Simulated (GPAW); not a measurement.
# Near-edge structure at the K K edge of K3ClO (Pm), part 4 of 5

Aim: the near-edge shape at the K K edge of K3ClO (Pm), and what the core hole does to it.

GPAW 26.7.0; X-ray absorption from dipole matrix elements to empty bands, plane-wave PAW LDA.

So far. Step 7 (Spectrum with FCH, K atom 2): Main maxima below 30 eV (height): 3.8 eV (1.73), 8.8 eV (0.77), 14.0 eV (1.92) and 28.4 eV (1.15).  Step 7 (Spectrum with FCH, K atom 2): The hole costs E(hole) − E(ground) = 3607.78 eV, and the lowest empty level of the hole cell on the spectrum's mesh lies at 3.24 eV, which puts the zero at 3611.02 eV. With the free-atom term of -19.73 eV for this edge, the photon energy is 3591.29 eV.

## (8) Spectrum with FCH, K atom 3

The holes are 7.2 Å apart. The excited electron is left out and a uniform background balances the charge. After the field has converged, empty bands are computed with the density fixed and the dipole matrix elements are summed.

The absorber has 2 O at 2.58 Å (linear, site symmetry m).

Input file xas.py:

```python
import numpy as np
from ase import Atoms
from ase.parallel import parprint, paropen
from gpaw import GPAW, PW, FermiDirac, Mixer, MixerDif, setup_paths
from gpaw.test import gen
setup_paths.insert(0, '.')
gen('K', name='fch1s', xcname='LDA', corehole=(1, 0, 1), write_xml=True)
from gpaw.mpi import world
world.barrier()

atoms = Atoms('K6Cl2O2',
    cell=[[5.10299038, 0, 5.14652504],
     [-5.14394718, 5.13676547, 0],
     [-5.14394718, -5.13676547, 0]],
    scaled_positions=[[0.02905632, 0.75652316, 0.75652316],
     [0.02905632, 0.25652316, 0.25652316],
     [0.96900341, 0.73301376, 0.23301376],
     [0.96900341, 0.23301376, 0.73301376],
     [0.50022143, 0.22965659, 0.22965659],
     [0.50022143, 0.7296566, 0.7296566],
     [0.5016102, 0.25161654, 0.75161654],
     [0.5016102, 0.75161654, 0.25161654],
     [0.00010864, 0.99303895, 0.99303895],
     [0.00010864, 0.49303895, 0.49303895]],
    pbc=True)
atoms.calc = calc = GPAW(legacy_gpaw=True, mode=PW(500, force_complex_dtype=True), xc='LDA', setups={4: 'fch1s'},
    kpts={'size': (3, 2, 2), 'gamma': True}, occupations=FermiDirac(0.02),
    charge=0, mixer=Mixer(0.1, 5, 50), maxiter=150,
    convergence={'density': 0.0001, 'eigenstates': 1e-6}, txt='scf.txt')
energy = atoms.get_potential_energy() + calc.get_reference_energy()
ef = calc.get_fermi_level()
out = dict(energy=energy, fermi=ef, forces=atoms.get_forces().tolist())
parprint(f'all-electron energy {energy:.4f} eV, Fermi level {ef:.4f} eV')
ev = np.array([[calc.get_eigenvalues(k, s) for k in range(len(calc.get_ibz_k_points()))] for s in range(calc.get_number_of_spins())])
out['homo'], out['lumo'], out['counts'] = ev[ev < ef].max(), ev[ev > ef].min(), sorted(set((ev < ef).sum((0, 2)).tolist()))
out['filled'] = (ev[:, 0] < ef).sum(1).tolist()

from ase.units import Ha
from gpaw.xas import dipole_matrix_elements
nb = int(calc.get_number_of_electrons() / 2) + 164
top, nb = nb, nb + 8 + nb // 12
nscf = calc.fixed_density(kpts={'size': (3, 3, 3), 'gamma': True}, nbands=nb,
    convergence={'bands': top, 'eigenstates': 1e-5}, maxiter=60, txt='nscf.txt')
cell = atoms.cell.array
ops = [cell.T @ U.T @ np.linalg.inv(cell.T) for U in nscf.wfs.kd.symmetry.op_scc]
filled = [40]  # bands filled in the ground state, by spin
E = np.arange(-6, 34, 0.1)
fwhm = np.interp(E, [4, 25], [0.9, 3.5])
Y, X, zero, highest = 0, 0, 1e9, 1e9
for spin in range(nscf.get_number_of_spins()):
    wfs = nscf.wfs
    A = dipole_matrix_elements(wfs.setups[4])
    eps = np.zeros((wfs.kd.nibzkpts, nb))
    d = np.zeros((3, A.shape[1], wfs.kd.nibzkpts, nb), complex)
    for kpt in wfs.kpt_u:
        if kpt.s == spin and 4 in kpt.P_ani:
            eps[kpt.k] = kpt.eps_n * Ha
            d[:, :, kpt.k] = (kpt.weight * wfs.nspins / 2) ** 0.5 * np.inner(A, kpt.P_ani[4])
    world.sum(eps)
    world.sum(d)
    T = np.einsum('amkn,bmkn->abkn', d, d.conj()).real
    T = sum(np.einsum('ai,ijkn,bj->abkn', R, T, R) for R in ops) / len(ops)
    empty = np.ones_like(eps, bool) & (np.arange(nb) >= filled[spin])
    zero, highest = min(zero, eps[empty].min()), min(highest, eps[:, top - 1].min())
    lines = [(eps, T, empty)] if spin == 0 else lines + [(eps, T, empty)]
for eps, T, empty in lines:
    f = np.einsum('aakn->akn', T).reshape(3, -1)
    x = eps.ravel() - zero
    w = np.interp(x, E, fwhm) / 2.35482
    g = np.exp(-0.5 * ((E[:, None] - x) / w) ** 2) / (w * (2 * np.pi) ** 0.5)
    Y = Y + (f * empty.ravel()) @ g.T
    X = X + (f * ~empty.ravel()) @ g.T
out.update(E=E.round(2).tolist(), xas=Y.tolist(), xes=X.tolist(), zero=zero, valid=highest - zero, nk=len(eps), nb=nb)
for i in range(0, len(E), 10):
    parprint(f'{E[i]:7.2f}', *(f'{v:10.3e}' for v in Y[:, i]))
import json
with paropen('out.json', 'w') as f:
    json.dump(out, f)
```

Run with:

```console
OMP_NUM_THREADS=1 mpirun -n 4 gpaw python xas.py
```

Numbers of over 12 decimals in the logs are rounded to 6 here.

What it wrote:

```text
Input parameters:
  convergence: {density: 0.0001,
                eigenstates: 1e-06}
  kpts: {gamma: True,
         size: (3, 2, 2)}
  maxiter: 150
  mixer: {backend: pulay,
          beta: 0.1,
          method: separate,
          nmaxold: 5,
          weight: 50}
  mode: {ecut: 500.0,
         force_complex_dtype: True,
         name: pw}
  occupations: {fixmagmom: False,
                name: fermi-dirac,
[...]
*p    :    -0.291340
*d    :     0.000000
--------------------------------

Diagonalizing with gridspacing h=0.050

state   all-electron     PAW
-------------------------------
3s:      -1.923222    -1.923900
3p:      -1.291340    -1.292876
*d:                   -0.316348
*f:                   -0.033378
-------------------------------
all-electron energy -123568.3253 eV, Fermi level 2.8375 eV
[...]
32.00  8.433e-07  8.049e-07  7.830e-07
  33.00  8.523e-07  8.422e-07  6.992e-07
[key lines of the parts left out:]
Converged after 21 iterations.
Dipole moment: (-1.247777, -0.000000, 0.423060) |e|*Ang
Free energy:    -49.419032
Fermi level: 2.83751
```

It took 2.1 min on 4 MPI ranks of Arm Neoverse V2, shared host; peak memory 0.38 GiB; 8.4 min of CPU time.

The K K spectrum, K atom 3, full core hole (charged cell) (energy from the lowest empty level; intensity scaled to a mean of 1 over the first 20 eV; polarised curves are means over the symmetry-equivalent atoms):

| E (eV) | isotropic | ε ∥ x | ε ∥ y | ε ∥ z |
| --- | --- | --- | --- | --- |
| -2.0 | 0.00 | 0.00 | 0.00 | 0.00 |
| -1.0 | 0.00 | 0.00 | 0.00 | 0.00 |
| 0.0 | 0.00 | 0.01 | 0.01 | 0.00 |
| 1.0 | 0.11 | 0.16 | 0.15 | 0.02 |
| 2.0 | 0.61 | 0.89 | 0.87 | 0.07 |
| 3.0 | 1.04 | 1.50 | 1.39 | 0.22 |
| 4.0 | 1.71 | 2.24 | 2.35 | 0.53 |
| 5.0 | 1.35 | 1.43 | 1.43 | 1.19 |
| 6.0 | 0.89 | 0.74 | 0.76 | 1.18 |
| 7.0 | 0.47 | 0.41 | 0.42 | 0.59 |
| 8.0 | 0.56 | 0.60 | 0.60 | 0.49 |
| 9.0 | 0.74 | 0.93 | 0.98 | 0.30 |
| 10.0 | 0.69 | 0.87 | 0.88 | 0.31 |
| 11.0 | 0.95 | 0.96 | 0.91 | 0.98 |
| 12.0 | 1.25 | 0.89 | 0.86 | 1.99 |
| 13.0 | 1.66 | 1.21 | 1.19 | 2.58 |
| 14.0 | 1.84 | 1.58 | 1.56 | 2.40 |
| 15.0 | 1.58 | 1.49 | 1.51 | 1.74 |
| 16.0 | 1.26 | 1.23 | 1.25 | 1.32 |
| 17.0 | 1.07 | 1.06 | 1.07 | 1.09 |
| 18.0 | 0.92 | 0.91 | 0.91 | 0.93 |
| 19.0 | 0.83 | 0.82 | 0.82 | 0.85 |
| 20.0 | 0.82 | 0.80 | 0.81 | 0.86 |
| 21.0 | 0.83 | 0.80 | 0.81 | 0.90 |
| 22.0 | 0.81 | 0.80 | 0.78 | 0.85 |
| 23.0 | 0.82 | 0.89 | 0.85 | 0.73 |
| 24.0 | 0.92 | 1.06 | 1.03 | 0.66 |
| 25.0 | 1.00 | 1.16 | 1.16 | 0.69 |
| 26.0 | 1.04 | 1.16 | 1.19 | 0.77 |
| 27.0 | 1.08 | 1.15 | 1.20 | 0.88 |
| 28.0 | 1.12 | 1.16 | 1.21 | 0.98 |
| 29.0 | 1.10 | 1.13 | 1.13 | 1.03 |
| 30.0 | 1.00 | 1.02 | 0.99 | 0.99 |
| 31.0 | 0.89 | 0.91 | 0.86 | 0.90 |

Main maxima below 30 eV (height): 3.8 eV (1.74), 8.9 eV (0.74), 13.9 eV (1.85) and 28.2 eV (1.12). 

The hole costs E(hole) − E(ground) = 3607.80 eV, and the lowest empty level of the hole cell on the spectrum's mesh lies at 3.24 eV, which puts the zero at 3611.04 eV. With the free-atom term of -19.73 eV for this edge, the photon energy is 3591.31 eV.

## (9) Excitation energy, K atom 1

With the excited electron kept in the cell the system stays neutral, and the energy difference is an excitation energy by itself. In a small cell that electron takes up a good share of the lowest empty band, or all of one, which shifts the value from the true onset.

Changed against the first core-hole run: core hole to XCH, with the smearing that suits a partly filled band.

Input file scf.py:

```python
import numpy as np
from ase import Atoms
from ase.parallel import parprint, paropen
from gpaw import GPAW, PW, FermiDirac, Mixer, MixerDif, setup_paths
from gpaw.test import gen
setup_paths.insert(0, '.')
gen('K', name='fch1s', xcname='LDA', corehole=(1, 0, 1), write_xml=True)
from gpaw.mpi import world
world.barrier()

atoms = Atoms('K6Cl2O2',
    cell=[[5.10299038, 0, 5.14652504],
     [-5.14394718, 5.13676547, 0],
     [-5.14394718, -5.13676547, 0]],
    scaled_positions=[[0.02905632, 0.75652316, 0.75652316],
     [0.02905632, 0.25652316, 0.25652316],
     [0.96900341, 0.73301376, 0.23301376],
     [0.96900341, 0.23301376, 0.73301376],
     [0.50022143, 0.22965659, 0.22965659],
     [0.50022143, 0.7296566, 0.7296566],
     [0.5016102, 0.25161654, 0.75161654],
     [0.5016102, 0.75161654, 0.25161654],
     [0.00010864, 0.99303895, 0.99303895],
     [0.00010864, 0.49303895, 0.49303895]],
    pbc=True)
atoms.calc = calc = GPAW(legacy_gpaw=True, mode=PW(500, force_complex_dtype=True), xc='LDA', setups={0: 'fch1s'},
    kpts={'size': (3, 2, 2), 'gamma': True}, occupations=FermiDirac(0.04),
    charge=-1, mixer=Mixer(0.1, 5, 50), maxiter=150,
    convergence={'density': 0.0001, 'eigenstates': 1e-6}, txt='scf.txt')
energy = atoms.get_potential_energy() + calc.get_reference_energy()
ef = calc.get_fermi_level()
out = dict(energy=energy, fermi=ef, forces=atoms.get_forces().tolist())
parprint(f'all-electron energy {energy:.4f} eV, Fermi level {ef:.4f} eV')
ev = np.array([[calc.get_eigenvalues(k, s) for k in range(len(calc.get_ibz_k_points()))] for s in range(calc.get_number_of_spins())])
out['homo'], out['lumo'], out['counts'] = ev[ev < ef].max(), ev[ev > ef].min(), sorted(set((ev < ef).sum((0, 2)).tolist()))
out['filled'] = (ev[:, 0] < ef).sum(1).tolist()
import json
with paropen('out.json', 'w') as f:
    json.dump(out, f)
```

Run with:

```console
OMP_NUM_THREADS=1 mpirun -n 4 gpaw python scf.py
```

What it wrote:

```text
Input parameters:
  charge: -1
  convergence: {density: 0.0001,
                eigenstates: 1e-06}
  kpts: {gamma: True,
         size: (3, 2, 2)}
  maxiter: 150
  mixer: {backend: pulay,
          beta: 0.1,
          method: separate,
          nmaxold: 5,
          weight: 50}
  mode: {ecut: 500.0,
         force_complex_dtype: True,
         name: pw}
  occupations: {fixmagmom: False,
[...]
3s(2) :    -1.923222     0.851849
4s(1) :    -0.332521     0.979351
3p(6) :    -1.291340     0.590326
*p    :    -0.291340
*d    :     0.000000
--------------------------------

Diagonalizing with gridspacing h=0.050

state   all-electron     PAW
-------------------------------
3s:      -1.923222    -1.923900
3p:      -1.291340    -1.292876
*d:                   -0.316348
*f:                   -0.033378
-------------------------------
all-electron energy -123564.2199 eV, Fermi level 4.3272 eV
[key lines of the parts left out:]
Converged after 18 iterations.
Dipole moment: (-3.556645, -0.000000, 0.318011) |e|*Ang
Free energy:    -45.325795
Fermi level: 4.32721
```

Wall time 16 s (4 MPI ranks); peak memory 0.24 GiB.

The total-energy difference is 3611.90 eV. With the free-atom term of -19.73 eV for this edge, the photon energy is 3592.17 eV.

## (10) Spectrum with HCH, K atom 1

The holes are 7.2 Å apart. The data set carries half a charge, which charge=0 leaves uncompensated but for the background. Half a hole is Slater's transition state, a compromise that weakens the attraction. After the field has converged, empty bands are computed with the density fixed and the dipole matrix elements are summed.

Changed against the first core-hole run: core hole from full to half.

xas.py: that of step 8 with these lines changed.

```diff
@@ -6,3 +6,3 @@
 setup_paths.insert(0, '.')
-gen('K', name='fch1s', xcname='LDA', corehole=(1, 0, 1), write_xml=True)
+gen('K', name='hch1s', xcname='LDA', corehole=(1, 0, 0.5), write_xml=True)
 from gpaw.mpi import world
@@ -25,3 +25,3 @@
     pbc=True)
-atoms.calc = calc = GPAW(legacy_gpaw=True, mode=PW(500, force_complex_dtype=True), xc='LDA', setups={4: 'fch1s'},
+atoms.calc = calc = GPAW(legacy_gpaw=True, mode=PW(500, force_complex_dtype=True), xc='LDA', setups={0: 'hch1s'},
     kpts={'size': (3, 2, 2), 'gamma': True}, occupations=FermiDirac(0.02),
@@ -51,3 +51,3 @@
     wfs = nscf.wfs
-    A = dipole_matrix_elements(wfs.setups[4])
+    A = dipole_matrix_elements(wfs.setups[0])
     eps = np.zeros((wfs.kd.nibzkpts, nb))
@@ -55,5 +55,5 @@
     for kpt in wfs.kpt_u:
-        if kpt.s == spin and 4 in kpt.P_ani:
+        if kpt.s == spin and 0 in kpt.P_ani:
             eps[kpt.k] = kpt.eps_n * Ha
-            d[:, :, kpt.k] = (kpt.weight * wfs.nspins / 2) ** 0.5 * np.inner(A, kpt.P_ani[4])
+            d[:, :, kpt.k] = (kpt.weight * wfs.nspins / 2) ** 0.5 * np.inner(A, kpt.P_ani[0])
     world.sum(eps)
```

Run with:

```console
OMP_NUM_THREADS=1 mpirun -n 4 gpaw python xas.py
```

What it wrote:

```text
Input parameters:
  convergence: {density: 0.0001,
                eigenstates: 1e-06}
  kpts: {gamma: True,
         size: (3, 2, 2)}
  maxiter: 150
  mixer: {backend: pulay,
          beta: 0.1,
          method: separate,
          nmaxold: 5,
          weight: 50}
  mode: {ecut: 500.0,
         force_complex_dtype: True,
         name: pw}
  occupations: {fixmagmom: False,
                name: fermi-dirac,
[...]
*p    :     0.026824
*d    :     0.000000
--------------------------------

Diagonalizing with gridspacing h=0.050

state   all-electron     PAW
-------------------------------
3s:      -1.591468    -1.592096
3p:      -0.973176    -0.974597
*d:                   -0.120295
*f:                    0.014644
-------------------------------
all-electron energy -125398.6267 eV, Fermi level 3.0306 eV
[...]
32.00  9.013e-07  9.371e-07  1.025e-06
  33.00  7.862e-07  9.393e-07  9.787e-07
[key lines of the parts left out:]
Converged after 20 iterations.
Dipole moment: (-3.338615, -0.000000, 0.365536) |e|*Ang
Free energy:    -42.937086
Fermi level: 3.03061
```

It took 2.1 min on 4 MPI ranks; peak memory 0.38 GiB.

| E (eV) | first run | this run |
| --- | --- | --- |
| -2.0 | 0.00 | 0.00 |
| -1.0 | 0.00 | 0.00 |
| 0.0 | 0.00 | 0.00 |
| 1.0 | 0.11 | 0.10 |
| 2.0 | 0.61 | 0.52 |
| 3.0 | 1.07 | 0.84 |
| 4.0 | 1.70 | 1.50 |
| 5.0 | 1.33 | 1.35 |
| 6.0 | 0.89 | 1.01 |
| 7.0 | 0.46 | 0.47 |
| 8.0 | 0.56 | 0.63 |
| 9.0 | 0.75 | 0.73 |
| 10.0 | 0.68 | 0.62 |
| 11.0 | 0.92 | 0.80 |
| 12.0 | 1.23 | 1.03 |
| 13.0 | 1.68 | 1.45 |
| 14.0 | 1.91 | 1.90 |
| 15.0 | 1.63 | 1.87 |
| 16.0 | 1.26 | 1.52 |
| 17.0 | 1.04 | 1.23 |
| 18.0 | 0.90 | 1.02 |
| 19.0 | 0.83 | 0.93 |
| 20.0 | 0.82 | 0.94 |
| 21.0 | 0.83 | 0.95 |
| 22.0 | 0.80 | 0.89 |
| 23.0 | 0.82 | 0.86 |
| 24.0 | 0.92 | 0.94 |
| 25.0 | 1.01 | 1.04 |
| 26.0 | 1.05 | 1.09 |
| 27.0 | 1.10 | 1.15 |
| 28.0 | 1.15 | 1.22 |
| 29.0 | 1.13 | 1.24 |
| 30.0 | 1.03 | 1.17 |
| 31.0 | 0.91 | 1.05 |

The scaled spectrum changes by 14 % r.m.s. A shift of +0.4 eV leaves 9 %. The highest intensity below 24 eV goes from 13.9 eV (1.91) to 14.4 eV (1.95).

## (11) Reference energy of the cell

The cell and mesh change for the next run, so it gets a reference energy of its own.

Input file scf.py:

```python
import numpy as np
from ase import Atoms
from ase.parallel import parprint, paropen
from gpaw import GPAW, PW, FermiDirac, Mixer, MixerDif, setup_paths
from gpaw.test import gen
setup_paths.insert(0, '.')
gen('K', name='nch1s', xcname='LDA', corehole=(1, 0, 0), write_xml=True)
from gpaw.mpi import world
world.barrier()

atoms = Atoms('K3ClO',
    cell=[[0, -5.13676547, 0],
     [-5.14394718, 0, 0],
     [0.0409568, 0, -5.14652504]],
    scaled_positions=[[0, 0.48399, 0.97094368],
     [0.5, 0.99702411, 0.03099659],
     [0, 0.95909176, 0.49977857],
     [0.5, 0.50162288, 0.4983898],
     [0, 0.98596925, 0.99989136]],
    pbc=True)
atoms.calc = calc = GPAW(legacy_gpaw=True, mode=PW(500, force_complex_dtype=True), xc='LDA', setups={0: 'nch1s'},
    kpts={'size': (3, 3, 3), 'gamma': True}, occupations=FermiDirac(0.02),
    charge=0, mixer=Mixer(0.1, 5, 50), maxiter=150,
    convergence={'density': 0.0001, 'eigenstates': 1e-6}, txt='scf.txt')
energy = atoms.get_potential_energy() + calc.get_reference_energy()
ef = calc.get_fermi_level()
out = dict(energy=energy, fermi=ef, forces=atoms.get_forces().tolist())
parprint(f'all-electron energy {energy:.4f} eV, Fermi level {ef:.4f} eV')
ev = np.array([[calc.get_eigenvalues(k, s) for k in range(len(calc.get_ibz_k_points()))] for s in range(calc.get_number_of_spins())])
out['homo'], out['lumo'], out['counts'] = ev[ev < ef].max(), ev[ev > ef].min(), sorted(set((ev < ef).sum((0, 2)).tolist()))
out['filled'] = (ev[:, 0] < ef).sum(1).tolist()
import json
with paropen('out.json', 'w') as f:
    json.dump(out, f)
```

Run with:

```console
OMP_NUM_THREADS=1 mpirun -n 4 gpaw python scf.py
```

What it wrote:

```text
Input parameters:
  convergence: {density: 0.0001,
                eigenstates: 1e-06}
  kpts: {gamma: True,
         size: (3, 3, 3)}
  maxiter: 150
  mixer: {backend: pulay,
          beta: 0.1,
          method: separate,
          nmaxold: 5,
          weight: 50}
  mode: {ecut: 500.0,
         force_complex_dtype: True,
         name: pw}
  occupations: {fixmagmom: False,
                name: fermi-dirac,
[...]
3s(2) :    -1.292727     0.968078
4s(1) :    -0.089213     0.996153
3p(6) :    -0.692304     0.721542
*p    :     0.307696
*d    :     0.000000
--------------------------------

Diagonalizing with gridspacing h=0.050

state   all-electron     PAW
-------------------------------
3s:      -1.292727    -1.293301
3p:      -0.692304    -0.693571
*d:                    0.006385
*f:                    0.053587
-------------------------------
all-electron energy -63588.0544 eV, Fermi level 3.0980 eV
[key lines of the parts left out:]
Converged after 23 iterations.
Dipole moment: (-9.604373, -0.000000, 0.210980) |e|*Ang
Free energy:    -19.006733
Fermi level: 3.09800
```

Elapsed: 8.2 s, on 4 MPI ranks; peak memory 0.18 GiB.

Reference energy: -63588.054 eV with the cores included.

(Part 4 of 5 ends here.)

[Banner, clock and machine lines of the logs are left out without a mark of their own.]

[Logs are printed without paths, hosts, clocks, repeated set-up lines and the standing remarks that a program may print on its own settings, such as how far it seeks lower states.]

[Hosts, paths, dates, database ids (printed as entryN), source tags and the programs' standing remarks are cut or masked in the printed files.]

[Lists of maxima count a maximum above −3 eV only where it reaches 4 % of the highest in the window and stands out from its surroundings by 2 % of it (1.5 % where it reaches 55 %); shoulders and weaker maxima are passed over, and of the rest the first, up to two pre-edge ones and the few strongest are named.]
